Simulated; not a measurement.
# Al(100) / 1 layer Rh(100) / Al(100): resistance against film thickness, part 3 of 3

Aim: what a thin film of another metal adds to the resistance, first Al(100) / 1 layer Rh(100) / Al(100).

unnamed code; plane-wave DFT, PBE, PAW files; ballistic transport by layer matching (Landauer), zero bias; PAW set soft_1 (the session's first sound run).

So far. Step 6 (With 9 layers, k-mesh 13×13×1, film layers 9): The conductance of the junction is 4.1e14 S/m², 0.50 % under the 4.1e14 S/m² of the last finished run, within the error estimates, leads' steps apart, of 11 and 11 %. The estimate from the leads' steps, 73 %, is larger still.

### Step 7. Cost and result by level

Times are for 4 threads of Intel Xeon Platinum 8375C at 2.90GHz (Ice Lake), shared host. The runs compared:

```
no.  film layers  area resistance that the stack adds (contact term taken off, spin by spin) (fΩ m²)  conductance of the junction (S/m²)     time  memory (GiB)
  1            1                                                                              0.7304                             7.23e14  1.9 min          0.71
  2            3                                                                               1.906                             3.91e14     70 s          0.89
  3            5                                                                               1.558                             4.52e14     78 s          0.93
  4            7                                                                               1.777                             4.12e14  1.8 min           1.1
  5            9                                                                               1.789                             4.10e14  2.3 min           1.3
```

### Step 8. With 3 layers

The run is repeated with changed settings as a check of sensitivity.

This step: plane-wave DFT, PBE, PAW files; ballistic transport by layer matching (Landauer), zero bias; changed: output.transmission.temperature = 150.0, output.transmission.e_range = [-5, 2], output.transmission.de = 0.035; PAW set soft_1.

System of this step: Al(100) / 3 layers Rh(100) / Al(100). The cell holds 12 atoms: 9 Al and 3 Rh. Cell: a = 2.862 Å, b = 2.862 Å, c = 23.251 Å, α = 90.0°, β = 90.0°, γ = 90.0°. It derives from Al and Rh. Regions: lead, 9 atoms (9 Al); films, 3 atoms (3 Rh). The structure is stacked along c, and the current runs across the ab planes.

The input, input.yaml:

```yaml
crystal:
  lattice:
    - [2.862347037, 0.0, 0.0]
    - [0.0, 2.862347037, 0.0]
    - [0.0, 0.0, 23.2512180215]
  atoms:
    - { symbol: Al, position: [0.0, 0.0, 0.043524279] }
    - { symbol: Al, position: [0.5, 0.5, 0.130572837] }
    - { symbol: Al, position: [0.0, 0.0, 0.2176213949] }
    - { symbol: Al, position: [0.5, 0.5, 0.3046699529] }
    - { symbol: Rh, position: [0.0, 0.0, 0.3842880616] }
    - { symbol: Rh, position: [0.5, 0.5, 0.456475721] }
    - { symbol: Rh, position: [0.0, 0.0, 0.5286633804] }
    - { symbol: Al, position: [0.5, 0.5, 0.6082814891] }
    - { symbol: Al, position: [0.0, 0.0, 0.6953300471] }
    - { symbol: Al, position: [0.5, 0.5, 0.7823786051] }
    - { symbol: Al, position: [0.0, 0.0, 0.869427163] }
    - { symbol: Al, position: [0.5, 0.5, 0.956475721] }
kpoints:
  mp_grid: { grid: [13, 13, 2] }
hamiltonian:
  xc: pbe
  pseudopotentials: { kind: paw, paw: { folder: soft_1 } }
scf:
  occupations: { method: fermi_dirac, width: 0.1 }
output:
  transmission:
    leads: [[0, 1]]
    kmesh: [26, 26]
    e_range: [-5, 2]
    de: 0.035
    temperature: 150.0
  write_potential: true
  write_density: true
  volumetric_format: npy
```

Command:

```sh
$ dft run input.yaml --threads 4 --pin off --max-ram 8192MiB --backend cpu --events-out ev --progress --plain --runs-dir out
```

Numbers of over 12 decimals in the logs are rounded to 6 here.

What it wrote:

```text
[...]
Crystal: 12 atoms, lattice volume = 190.498 Å³
Basis set: ecut = 420 eV, 3729 PW (Γ)
Bands: 51, of which v1, the nominal top of the filled ones, is band 39 counted from 1 (38 counted from 0)
Symmetry: 16 space group operations
[...]
k-points: 56 of 338
[...]
SCF iter   1: F=—  HF=-24060.522043 eV  |F-HF|=—  |Δ(HF+E_count)|=         —  Δρ=1.74e-1  dr2=7.71e2  ethr=3.10e-3  ⟨swp⟩=7.2  Hψ=11922  notcnv=0
[...]
SCF iter  10: F=-24047.681180 eV  HF=-24047.681180 eV  |F-HF|=3.05e-8  |Δ(HF+E_count)|=   1.77e-8  Δρ=1.74e-6  dr2=3.15e-8  ethr=1.28e-10  ⟨swp⟩=7.6  Hψ=8046  notcnv=0
SCF 1 converged in 10 iterations: F = -24047.681180 eV  dr2 = 3.15e-8
[...]
transmission: 349 of 3465 steps passed
transmission: 693 of 3465 steps passed
[...]
transmission: 3465 of 3465 steps passed
SCF converged after 10 iterations
Free energy (F): -24047.681180 eV
[...]
Internal energy: -24047.401309 eV  (E = F + TS)
E sigma→0 (E₀):  -24047.541244 eV
Entropy (-TS):   -0.279871 eV (-23.323 meV/atom)
Fermi energy:    10.962570 eV
[...]
--- Band table (eV; the first three rows and the last of 56) ---
  k-point 0: bands = [... 35 lower, 10.9815, 10.9815, 11.0939, 11.2501, 12.0124, 14.0570, 15.0276, 16.2994, ... 8 higher]
  k-point 1: bands = [... 35 lower, 10.6708, 10.9815, 10.9815, 11.2501, 12.9790, 12.9867, 15.6641, 16.2988, ... 8 higher]
  k-point 2: bands = [... 35 lower, 10.5966, 11.1346, 11.1711, 11.2435, 12.2118, 14.3258, 14.4660, 14.7662, ... 8 higher]
  k-point 55: bands = [... 35 lower, 10.5822, 10.6243, 10.6724, 10.8357, 10.9163, 10.9691, 11.1674, 11.2112, ... 8 higher]
--- Transmission ---
  basis      : 69 plane waves across, 33 finite elements along
  points     : 105, standing for a mesh of 26 x 26
[...]
channels       : 1.628698e0 a spin
    conductance    : none, the energies end too early or step too widely for 150 K: set another output.transmission.e_range or a lower de, or, where they end at an eighth of basis.ecutwfc, a higher one
    slowest decay  : 0.0265 /Å at (0.5000, 0.4615)
  junction   : crystal 0 to crystal 0, -0.70 to 20.53 Å
    transmission   : 4.045609e-1 a spin
[...]
```

Wall time 6.1 min (4 threads of Intel Xeon Platinum 8375C at 2.90GHz (Ice Lake), shared host); peak memory 0.9 GiB; 24 min of CPU time.

Numbers from this step:

| Item | Value |
| --- | --- |
| free energy | -24047.6812 eV |
| energy at zero smearing | -24047.5412 eV |
| Fermi energy | 10.96 eV |
| step of the lead's potential | 32.6 meV |

Per spin. Transmission, zone mean against energy, zero at the Fermi level:

```csv
energy (eV),"transmission, zone mean"
-5.000,0.494
-4.790,0.549
-4.615,0.617
-4.405,0.541
-4.195,0.500
-3.985,0.440
-3.810,0.506
-3.600,0.542
-3.390,0.610
-3.215,0.599
-3.110,0.623
-3.005,0.649
-2.795,0.742
-2.585,0.742
-2.410,0.783
-2.375,0.786
-2.200,0.787
-1.990,0.727
-1.815,0.661
-1.605,0.584
-1.395,0.662
-1.360,0.675
-1.185,0.657
-1.010,0.596
-0.800,0.560
-0.590,0.535
-0.415,0.483
-0.205,0.479
0.005,0.405
0.215,0.509
0.390,0.528
0.600,0.532
0.810,0.550
0.985,0.576
1.195,0.580
1.405,0.610
1.615,0.640
1.790,0.648
2.000,0.684
```

With these settings the solved energies don't cover or resolve the Fermi function, so the program prints no conductance.

### Step 9. Summary of results

| Property | Result |
| --- | --- |
| area resistance, 1 layer | 0.730 fΩ m² |
| area resistance, 3 layers | 1.91 fΩ m² |
| area resistance, 5 layers | 1.56 fΩ m² |
| area resistance, 7 layers | 1.78 fΩ m² |
| area resistance, 9 layers | 1.79 fΩ m² |

**Reading.** The stack adds 0.73 fΩ m² with 1 layer and 1.8 fΩ m² with 9. From 3 layers on no step exceeds the two runs' error estimates together, as expected where only the two interfaces scatter; half the mean, 0.88 fΩ m², is a rough coherent figure for one interface. Atoms sit on ideal sites and aren't relaxed. A lead's potential steps by up to 36 meV from period to period, which the log calls too much, so longer leads could move the result. The program's error estimates for the conductances, leads' steps apart, run from 6.8 to 11 %. The program's estimate of the error from the leads' steps alone runs to 73 %. Rh(100) is stretched by 6.4 % in plane to fit Al(100).

[Logs are printed without paths, hosts, clocks, repeated set-up lines and the standing remarks that a program may print on its own settings, such as how far it seeks lower states.]

[Hosts, paths, dates, database ids (printed as entryN), source tags and the programs' standing remarks are cut or masked in the printed files.]
